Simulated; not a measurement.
# linear Te chain: one bond drawn out, part 3 of 3

How fast does the current decay across a gap in a linear Te chain?

DFT PBE, plane waves, PAW; relaxation of a chain's period (the session's first sound run).

So far, conductance of the junction (G₀): step 4 (transmission, stretch of the bond -0.2 Å) 2.95; step 9 (stretch of the bond 1.8 Å) 0.237; step 11 (stretch of the bond 2.5 Å) 0.0406; step 12 (stretch of the bond 3.3 Å) 0.00536; step 13 (stretch of the bond 4.2 Å) 5.5e-4.

## 16. A repeat with changed settings

This step: DFT PBE, plane waves, PAW; transmission of a junction in a chain; changed: hamiltonian.dispersion = "d3bjatm", kpoints.mp_grid.grid = [1, 1, 5], total_charge = 1.

The atoms of the transmission run (1.2 Å) are kept and the input is varied, to see whether the result depends on it.

input.yaml

```yaml
crystal:
  lattice:
    - [7.5, 0.0, 0.0]
    - [0.0, 7.5, 0.0]
    - [0.0, 0.0, 34.2302853821]
  atoms:
    - { symbol: Te, position: [0.5, 0.5, 0.0] }
    - { symbol: Te, position: [0.5, 0.5, 0.080411944] }
    - { symbol: Te, position: [0.5, 0.5, 0.160823887] }
    - { symbol: Te, position: [0.5, 0.5, 0.241235831] }
    - { symbol: Te, position: [0.5, 0.5, 0.321647775] }
    - { symbol: Te, position: [0.5, 0.5, 0.402059719] }
    - { symbol: Te, position: [0.5, 0.5, 0.517528338] }
    - { symbol: Te, position: [0.5, 0.5, 0.597940281] }
    - { symbol: Te, position: [0.5, 0.5, 0.678352225] }
    - { symbol: Te, position: [0.5, 0.5, 0.758764169] }
    - { symbol: Te, position: [0.5, 0.5, 0.839176113] }
    - { symbol: Te, position: [0.5, 0.5, 0.919588056] }
kpoints:
  mp_grid: { grid: [1, 1, 5] }
scf:
  occupations: { method: fermi_dirac, width: 0.05 }
hamiltonian:
  xc: pbe
  dispersion: d3bjatm
output:
  transmission:
    e_range: [-2, 2]
    de: 0.035
    kmesh: [1, 1]
    reduced_basis: true
    leads: [[11, 0]]
  dos: { projected: true, e_range: [-4, 3] }
  write_potential: true
  write_density: true
  volumetric_format: npy
total_charge: 1
```

Run with:

```
$ dft run input.yaml --threads 4 --pin off --max-ram 8192MiB --backend cpu --events-out ev --progress --plain --runs-dir out
```

Wall time 72 s (4 threads of Arm Neoverse V2, shared host); peak memory 4.6 GiB.

Numbers from this step:

| Property | Result |
| --- | --- |
| energy at zero smearing | -83749.4558 eV |
| transmission at the energy nearest the Fermi level, one spin | 0.7860 |
| step of the lead's Hamiltonian | 51.2 meV |
| conductance of the junction | 0.7870 G₀ |

Table of transmission, one spin by energy, zero at the Fermi level:

energy (eV), transmission, one spin and a bar from the least value:
```
    -2.00      0.199 
    -1.90      0.206 
    -1.79      0.216 #
    -1.69      0.228 #
    -1.58      0.243 ##
    -1.48      0.259 ###
    -1.37      0.275 ###
    -1.23      0.297 #####
    -1.12      0.317 #####
    -1.02      0.339 ######
    -0.92      0.364 ########
    -0.81      0.391 #########
    -0.70      0.420 ##########
    -0.60      0.450 ############
    -0.49      0.485 #############
    -0.39      0.527 ###############
    -0.28      0.581 ##################
    -0.18      0.650 #####################
    -0.07      0.732 ########################
    -0.01      0.786 ###########################
     0.07      0.830 #############################
     0.17      0.852 ##############################
     0.28      0.805 ############################
     0.38      0.710 #######################
     0.48      0.612 ###################
     0.59      0.542 ################
     0.69      0.508 ##############
     0.80      0.505 ##############
     0.91      0.346 #######
     1.01      0.350 #######
     1.11      0.354 #######
     1.22      0.358 #######
     1.36      0.362 #######
     1.47      0.366 ########
     1.57      0.369 ########
     1.68      0.373 ########
     1.78      0.376 ########
     1.89      0.379 ########
     1.99      0.383 ########
```

It took 72 s against 35 s for the run it varies, and the conductance is 0.787 G₀ against 0.943 G₀.

The two runs compared:

| quantity | this run | the run it varies | difference |
| --- | --- | --- | --- |
| transmission at the energy nearest the Fermi level, one spin | 0.78603 | 0.94867 | -0.163 |
| conductance of the junction (G₀) | 0.78704 | 0.94342 | -0.156 |

One result that differs is the transmission at the energy nearest the Fermi level, one spin, 0.786 against 0.949.

## 17. A varied input

This step: DFT PBE, plane waves, PAW; transmission of a junction in a chain; changed: output.transmission.e_range = [-1, 1], output.transmission.de = 0.1, output.transmission.temperature = 150.0.

Edit input.yaml of step 16 so:

```diff
@@ -19,3 +19,3 @@
 kpoints:
-  mp_grid: { grid: [1, 1, 5] }
+  mp_grid: { grid: [1, 1, 4] }
 scf:
@@ -24,7 +24,6 @@
   xc: pbe
-  dispersion: d3bjatm
 output:
   transmission:
-    e_range: [-2, 2]
-    de: 0.035
+    e_range: [-1, 1]
+    de: 0.1
     kmesh: [1, 1]
@@ -32,2 +31,3 @@
     leads: [[11, 0]]
+    temperature: 150.0
   dos: { projected: true, e_range: [-4, 3] }
@@ -36,2 +36 @@
   volumetric_format: npy
-total_charge: 1
```

It took 22 s on 4 threads; peak memory 3.3 GiB.

Numbers from this step:

```yaml
energy_at_zero_smearing: -83751.1028 eV
transmission_at_the_energy_nearest_the_fermi_level_one_spin: 0.9522
step_of_the_lead_s_hamiltonian: 85.2 meV
```

The transmission, one spin by energy, zero at the Fermi level:

```csv
energy (eV),"transmission, one spin"
-1.000,0.383
-0.900,0.410
-0.800,0.436
-0.700,0.460
-0.600,0.487
-0.500,0.521
-0.400,0.569
-0.300,0.639
-0.200,0.737
-0.100,0.854
0.000,0.952
0.100,0.971
0.200,0.884
0.300,0.743
0.400,0.622
0.500,0.552
0.600,0.543
0.700,0.352
0.800,0.355
0.900,0.359
1.000,0.363
```

It took 22 s against 35 s for the run it varies; the program gives no conductance for this window, step and temperature, so that result is lost.

The two runs compared:

```csv
quantity,this run,the run it varies,difference
"transmission at the energy nearest the Fermi level, one spin",0.95218,0.94867,0.00352
```

At the Fermi level the transmission is 0.952.

## 18. Summary of results

- conductance, bond stretched by -0.2 Å: 2.95 G₀
- conductance, bond stretched by 0.3 Å: 2.85 G₀
- conductance, bond stretched by 0.7 Å: 2.13 G₀
- conductance, bond stretched by 1.2 Å: 0.943 G₀
- conductance, bond stretched by 1.8 Å: 0.237 G₀
- conductance, bond stretched by 2.5 Å: 0.0406 G₀
- conductance, bond stretched by 3.3 Å: 0.00536 G₀
- conductance, bond stretched by 4.2 Å: 5.5e-4 G₀
- mean slope of −ln G over the 4 widest gaps: 2.52 per Å, one decade in 0.91 Å

**Reading.** The conductance falls from 2.95 G₀ to 5.5e-4 G₀ as the bond goes from -0.2 to 4.2 Å of stretch. If the last points tunnel through a flat barrier, the slope of 2.52 per Å, fitted over the 4 widest gaps, answers to an apparent barrier of 6.1 eV; this is no work function, since the chain's confinement and orbital character enter. The other bonds were kept at the relaxed length, so the jump to contact of a real chain is absent. Transport is coherent and elastic here: the atoms are frozen, so scattering by vibrations plays no part. Spin-orbit coupling is left out, which matters for the bands of heavy atoms. In 9 runs the program finds the step of the lead's Hamiltonian too large, so longer leads may change the transmission. One term of the program's error estimate for a conductance, of a junction or of the perfect wire, reaches 23 % in this session. The lead's cell of one atom keeps the chain straight and evenly spaced; a zigzag or dimerised form may lie lower.

[Logs are printed without paths, hosts, clocks, repeated set-up lines and the standing remarks that a program may print on its own settings, such as how far it seeks lower states.]

[Hosts, paths, dates, database ids (printed as entryN), source tags and the programs' standing remarks are cut or masked in the printed files.]
